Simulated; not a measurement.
# What other settings do to the phonons of (GaAs)1(ZnS)2 [001] superlattice, started as zinc blende, part 2 of 2

Which inputs matter for the phonons of (GaAs)1(ZnS)2 [001] superlattice, started as zinc blende, and which break the run?

DFT PBE, scalar-relativistic, plane waves, PAW.

So far: Starting point; Zone-centre response.

The structure was built from a prototype and need not be the compound's stable phase.

### 2. Zone-centre response (continued)

Without the LO-TO term. Patterns of degenerate modes are one choice out of their space. The modes at Γ (shares of kinetic energy by element, %):

| mode | frequency (cm⁻¹) | symmetry | As % | Ga % | S % | Zn % |
| --- | --- | --- | --- | --- | --- | --- |
| 1 | 0.0 | acoustic | 22 | 21 | 19 | 39 |
| 2 | 0.0 | acoustic | 22 | 21 | 19 | 39 |
| 3 | 0.0 | acoustic | 22 | 21 | 19 | 39 |
| 4 | 70.2 | B2 | 23 | 34 | 8 | 36 |
| 5 | 75.3 | B1 | 24 | 29 | 7 | 39 |
| 6 | 79.5 | B2 | 3 | 31 | 15 | 52 |
| 7 | 80.4 | B1 | 2 | 1 | 13 | 84 |
| 8 | 152.6 | A1 | 24 | 10 | 7 | 59 |
| 9 | 174.7 | A1 | 0 | 20 | 16 | 63 |
| 10 | 218.5 | B2 | 2 | 15 | 74 | 9 |
| 11 | 231.0 | B1 | 0 | 1 | 76 | 23 |
| 12 | 246.9 | A1 | 43 | 30 | 14 | 13 |
| 13 | 251.8 | B2 | 50 | 0 | 7 | 43 |
| 14 | 255.8 | B1 | 6 | 2 | 77 | 14 |
| 15 | 261.6 | A1 | 9 | 0 | 69 | 22 |
| 16 | 285.2 | B1 | 45 | 46 | 8 | 1 |
| 17 | 288.7 | B2 | 0 | 0 | 78 | 22 |
| 18 | 308.6 | A1 | 2 | 19 | 75 | 4 |

Displacements in mode 4 (70.2 cm⁻¹), the largest set to 1:
```
As1 -0.79  0.79  0.00
Ga2  1.00 -1.00  0.00
S3   0.28 -0.28  0.00
S4   0.64 -0.64  0.00
Zn5 -1.00  1.00  0.00
Zn6  0.38 -0.38  0.00
```

Displacements in mode 18 (308.6 cm⁻¹), the largest set to 1:
```
As1  0.00  0.00  0.12
Ga2  0.00  0.00 -0.44
S3   0.00  0.00 -0.80
S4   0.00  0.00  1.00
Zn5  0.00  0.00  0.20
Zn6  0.00  0.00  0.03
```

Before it was imposed, the acoustic sum rule was missed by 8.5e-5 eV/Å² and the charge sum rule by 0.016 e. Small misses are needed for a sound result but don't prove that mesh and cutoff are converged. The lowest optical mode is real, 70.2 cm⁻¹.

The log warns of the k mesh: “the force constants stand on the 8×8×8 k-mesh, whose period is 9.09 times the interband length at k = (0.0000, 0.0000, 0.0000), direct gap 0.549 eV, under 14: take them and everything formed from them as unconverged”.

### 3. Test: a path without a q mesh

The change under test: a path without a q mesh. Against the base run the input also has no field response, no Raman tensors and a cap on SCF iterations.

input.yaml reads:

```yaml
crystal:
  lattice:
    - [2.7943581249, 2.7943581249, 0.0]
    - [-2.809039948, 2.809039948, 0.0]
    - [2.8016990365, -0.0073409116, 8.22301157]
  atoms:
    - { symbol: As, position: [0.4157936958, 0.0842063042, 0.1684126083] }
    - { symbol: Ga, position: [-0.0009199156, 0.0009199156, 0.0018398311] }
    - { symbol: S, position: [0.7467155242, 0.7532844758, 0.5065689517] }
    - { symbol: S, position: [0.0869207724, 0.4130792276, 0.8261584553] }
    - { symbol: Zn, position: [0.3314049179, 0.6685950821, 0.3371901641] }
    - { symbol: Zn, position: [0.6700850053, 0.3299149947, 0.6598299894] }
kpoints:
  mp_grid: { grid: [8, 8, 8] }
hamiltonian:
  xc: pbe
scf:
  occupations: { method: fixed }
  max_iter: 80
output:
  eigenvalues: true
phonons:
  method: dfpt
  qpath: { path: [[0, 0, 0], [0.5, 0, 0]], npoints: 10 }
```

Launch:

```console
$ dft run input.yaml --threads 8 --pin off --max-ram 14336MiB --backend cpu --events-out ev --progress --plain --runs-dir out
```

Numbers of over 12 decimals in the logs are rounded to 6 here.

Log:

```text
Error: invalid value for `phonons.qpath`: set with method: dfpt but no qmesh — the dispersion is interpolated from the force constants that qmesh's solves give; without qmesh the run has at most the zone centre's force constants, and it interpolates nothing from them; set qmesh ([4, 4, 4], say), the mesh of wave vectors that is solved, alongside qpath
```

Elapsed: 0.02 s, on 8 threads of Intel Xeon 6975P-C (Granite Rapids), shared host; peak memory 0.039 GiB.

The program refused the input before any cycle.

The program's message: “Error: invalid value for `phonons.qpath`: set with method: dfpt but no qmesh — the dispersion is interpolated from the force constants that qmesh's solves give; without qmesh the run has at most the z …”

The fault put into the input: a path without a q mesh.

### 4. Summary of results

| Item | Value |
| --- | --- |
| highest optical mode at the zone centre (no LO-TO term), base | 309 cm⁻¹ |
| lowest optical zone-centre mode, base | 70.2 cm⁻¹ |

In words: With a path without a q mesh the run was refused at the start: a path without a q mesh. With the field response the log warns that the k mesh is coarse for the force constants too, so the frequencies may not be converged. The starting cell was built on a prototype and not taken from a measurement, so the phase need not exist. These are harmonic frequencies at zero temperature: anharmonic shifts, linewidths and thermal expansion are left out.

[Logs are printed without paths, hosts, clocks, repeated set-up lines and the standing remarks that a program may print on its own settings, such as how far it seeks lower states.]

[Hosts, paths, dates, database ids (printed as entryN), source tags and the programs' standing remarks are cut or masked in the printed files.]
